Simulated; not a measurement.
# Li2TaNbO4 (built on the sites of a database entry of LiNbO2): relaxing the cell for a phonon run

Task: relax Li2TaNbO4 (built on the sites of a database entry of LiNbO2) tightly.

Program: an electronic-structure code. Level of theory: DFT LDA, scalar-relativistic, plane waves, PAW. Results are calculated unless marked as measured.

Most raw output is cut from this account.

The structure was built from a prototype and need not be the compound's stable phase.

### Step 1. Set-up

The structure is hexagonal, space group P-6m2 (No. 187). The conventional cell has a = 2.948 Å, b = 2.948 Å, c = 10.557 Å, α = 90.00°, β = 90.00°, γ = 120.00°. Li has 6 O at 2.18 Å nearest. Nearest to Nb lie 6 O at 2.13 Å. Nearest to Ta lie 6 O at 2.13 Å. O has 3 Ta at 2.13 Å and 3 Li at 2.18 Å nearest. Nearest to O lie 3 Nb at 2.13 Å and 3 Li at 2.18 Å. Farther neighbours and most contacts between anions are not listed.

### Step 2. A coarse first look

First a cheap look: the gap decides the mesh and the occupations, the pressure tells how far the cell has to move.

File input.yaml:

```yaml
crystal:
  lattice:
    - [2.94825, 0.0, 0.0]
    - [-1.47413, 2.55326, 0.0]
    - [0.0, 0.0, 10.55659]
  atoms:
    - { symbol: Li, position: [0.0, 0.0, 0.0] }
    - { symbol: Li, position: [0.0, 0.0, 0.5] }
    - { symbol: Nb, position: [0.3333333333, 0.6666666667, 0.75] }
    - { symbol: Ta, position: [0.6666666667, 0.3333333333, 0.25] }
    - { symbol: O, position: [0.3333333333, 0.6666666667, 0.1285] }
    - { symbol: O, position: [0.6666666667, 0.3333333333, 0.6285] }
    - { symbol: O, position: [0.3333333333, 0.6666666667, 0.3715] }
    - { symbol: O, position: [0.6666666667, 0.3333333333, 0.8715] }
kpoints:
  mp_grid: { grid: [9, 9, 2] }
hamiltonian:
  xc: lda
scf:
  occupations: { method: gaussian, width: 0.1 }
output:
  forces: true
  stress: true
  eigenvalues: true
```

The run is started by

```console
$ dft run input.yaml --threads 8 --pin off --max-ram 14336MiB --backend cpu --events-out ev --progress --plain --runs-dir out
```

It took 1.4 s on 8 threads of Arm Neoverse V2, shared host; peak memory 0.42 GiB; 6.4 s of CPU time.

A gap read on the k-mesh alone can miss the band edges.

Numbers from this step:

```yaml
pressure: -11.69 GPa
gap_on_the_k_mesh: 1.283 eV
volume_per_atom: 9.933 Å³
direct_gap_on_mesh: 1.336 eV
```

The coarse mesh shows a gap of 1.28 eV and a pressure of -11.7 GPa.

### Step 3. Rough relaxation

The start is far from rest, so a relaxation with loose tolerances brings it close first.

input.yaml: that of step 2 with these lines changed.

```diff
@@ -24 +24,6 @@
   eigenvalues: true
+relax:
+  adjacent_minimum: "off"
+  f_tol: 0.05
+  max_steps: 80
+  cell: { stress_tol: 0.5 }
```

Wall time 7.7 s (8 threads); peak memory 0.47 GiB.

The steps of the relaxation:

| step | energy less that of the first step (eV) | largest force component (eV/Å) | pressure (GPa) | volume (Å³) |
| --- | --- | --- | --- | --- |
| 1 | 0.0000 | 0.4785 | -11.69 | 79.47 |
| 2 | -0.0988 | 0.1209 | 3.31 | 73.47 |
| 3 | -0.3195 | 0.1009 | -1.54 | 74.20 |
| 4 | -0.3343 | 0.0520 | -0.30 | 73.38 |
| 5 | -0.3363 | 0.0105 | 0.07 | 73.13 |
| 6* | -0.3133 | 0.0109 | -0.47 | 73.13 |
| 7 | -0.3148 | 0.0059 | -0.05 | 72.92 |
| 8* | -0.3136 | 0.0060 | -0.06 | 72.92 |

Relaxation steps marked * repeat the geometry before them on a plane-wave basis chosen anew for their cell, so energy and pressure can jump there.

Forces are held to the 12 operations that the run works with; a distortion that breaks them can't arise in this run.

| conventional cell, symmetrised | before | after | change |
| --- | --- | --- | --- |
| a (Å) | 2.948 | 2.866 | -2.8 % |
| b (Å) | 2.948 | 2.866 | -2.8 % |
| c (Å) | 10.557 | 10.249 | -2.9 % |
| volume (Å³/atom) | 9.93 | 9.11 | -8.2 % |

The atoms that moved most (Å, as changes of fractional coordinates times the final cell):

| atom | dx | dy | dz | length |
| --- | --- | --- | --- | --- |
| O5 | 0.000 | 0.000 | -0.071 | 0.071 |
| O7 | 0.000 | 0.000 | 0.071 | 0.071 |
| O6 | 0.000 | 0.000 | -0.063 | 0.063 |
| O8 | 0.000 | 0.000 | 0.063 | 0.063 |

This step gave:

```
pressure           : -0.06261 GPa
gap on the k-mesh  : 1.551 eV
volume per atom    : 9.115 Å³
direct gap on mesh : 1.551 eV
```

In this step the volume went from 9.93 to 9.11 Å³/atom.

### Step 4. Relaxation

Harmonic phonons are second derivatives at a point where the forces vanish, and they are wanted at zero stress, so atoms and cell are relaxed first.

File input.yaml:

```yaml
crystal:
  lattice:
    - [2.8661995432, 2.8064e-06, 0.0]
    - [-1.433102202, 2.4822002135, 0.0]
    - [0.0, 0.0, 10.2494788536]
  atoms:
    - { symbol: Li, position: [0.0, 0.0, -0.0004486682] }
    - { symbol: Li, position: [0.0, 0.0, 0.5004486682] }
    - { symbol: Nb, position: [0.3333333333, 0.6666666667, 0.75] }
    - { symbol: Ta, position: [0.6666666667, 0.3333333333, 0.25] }
    - { symbol: O, position: [0.3333333333, 0.6666666667, 0.12156022] }
    - { symbol: O, position: [0.6666666667, 0.3333333333, 0.6223801952] }
    - { symbol: O, position: [0.3333333333, 0.6666666667, 0.37843978] }
    - { symbol: O, position: [0.6666666667, 0.3333333333, 0.8776198048] }
kpoints:
  mp_grid: { grid: [9, 9, 4] }
hamiltonian:
  xc: lda
scf:
  occupations: { method: gaussian, width: 0.02 }
output:
  forces: true
  stress: true
  eigenvalues: true
relax:
  adjacent_minimum: "off"
  f_tol: 0.005
  max_steps: 80
  cell: { stress_tol: 0.05 }
```

Run time: 4.5 s. Hardware: 8 threads; peak memory 0.49 GiB.

Little changed from the start: no atom moved by 0.005 Å and no cell edge by 0.1 %.

This step gave:

```yaml
pressure: -0.01283 GPa
gap_on_the_k_mesh: 1.550 eV
volume_per_atom: 9.113 Å³
direct_gap_on_mesh: 1.550 eV
```

In this step the volume went from 9.11 to 9.11 Å³/atom.

### Step 5. Tight relaxation

Phonons need a cell at rest on their own settings, so the relaxation is repeated with tight tolerances on forces and stress, using the mesh and the filling of the phonon run that follows.

File input.yaml:

```yaml
crystal:
  lattice:
    - [2.8662902321, 2.8065e-06, 0.0]
    - [-1.4331475466, 2.4822787524, 0.0]
    - [0.0, 0.0, 10.2470336928]
  atoms:
    - { symbol: Li, position: [0.0, 0.0, -0.0004485073] }
    - { symbol: Li, position: [0.0, 0.0, 0.5004485073] }
    - { symbol: Nb, position: [0.3333333333, 0.6666666667, 0.75] }
    - { symbol: Ta, position: [0.6666666667, 0.3333333333, 0.25] }
    - { symbol: O, position: [0.3333333333, 0.6666666667, 0.1215710655] }
    - { symbol: O, position: [0.6666666667, 0.3333333333, 0.6223878572] }
    - { symbol: O, position: [0.3333333333, 0.6666666667, 0.3784289345] }
    - { symbol: O, position: [0.6666666667, 0.3333333333, 0.8776121428] }
kpoints:
  mp_grid: { grid: [9, 9, 4] }
hamiltonian:
  xc: lda
scf:
  occupations: { method: fixed }
output:
  forces: true
  stress: true
  eigenvalues: true
relax:
  adjacent_minimum: "off"
  f_tol: 0.001
  max_steps: 60
  cell: { stress_tol: 0.01 }
```

Run time: 7.3 s. Hardware: 8 threads; peak memory 0.48 GiB; 51 s of CPU time.

Little changed from the start: no atom moved by 0.005 Å and no cell edge by 0.1 %.

This step gave:

| Quantity | Value |
| --- | --- |
| pressure | 0.002473 GPa |
| gap on the k-mesh | 1.551 eV |
| direct gap on mesh | 1.551 eV |

The largest force component left is 0.45 meV/Å and the pressure is 0.002 GPa, within the tolerances set. The cell now holds 9.11 Å³/atom.

### Step 6. What came out

```json
{
 "space group after relaxation (within 0.01 Å)": "P-6m2",
 "lattice constant a": "2.866 Å",
 "lattice constant b": "2.866 Å",
 "lattice constant c": "10.248 Å",
 "volume per atom": "9.11 Å³",
 "gap on the k-mesh": "1.55 eV"
}
```

In words: The largest force component left is 0.45 meV/Å and the pressure is 0.002 GPa, within the tolerances set. The cell now holds 9.11 Å³/atom. The relaxation keeps the symmetry of its start, so it says nothing on stability against lower symmetry. Spin-orbit coupling is left out, which can matter for the heavy elements here. The starting cell was built on a prototype and not taken from a measurement, so the phase need not exist.

[Logs are printed without paths, hosts, clocks, repeated set-up lines and the standing remarks that a program may print on its own settings, such as how far it seeks lower states.]

[Hosts, paths, dates, database ids (printed as entryN), source tags and the programs' standing remarks are cut or masked in the printed files.]
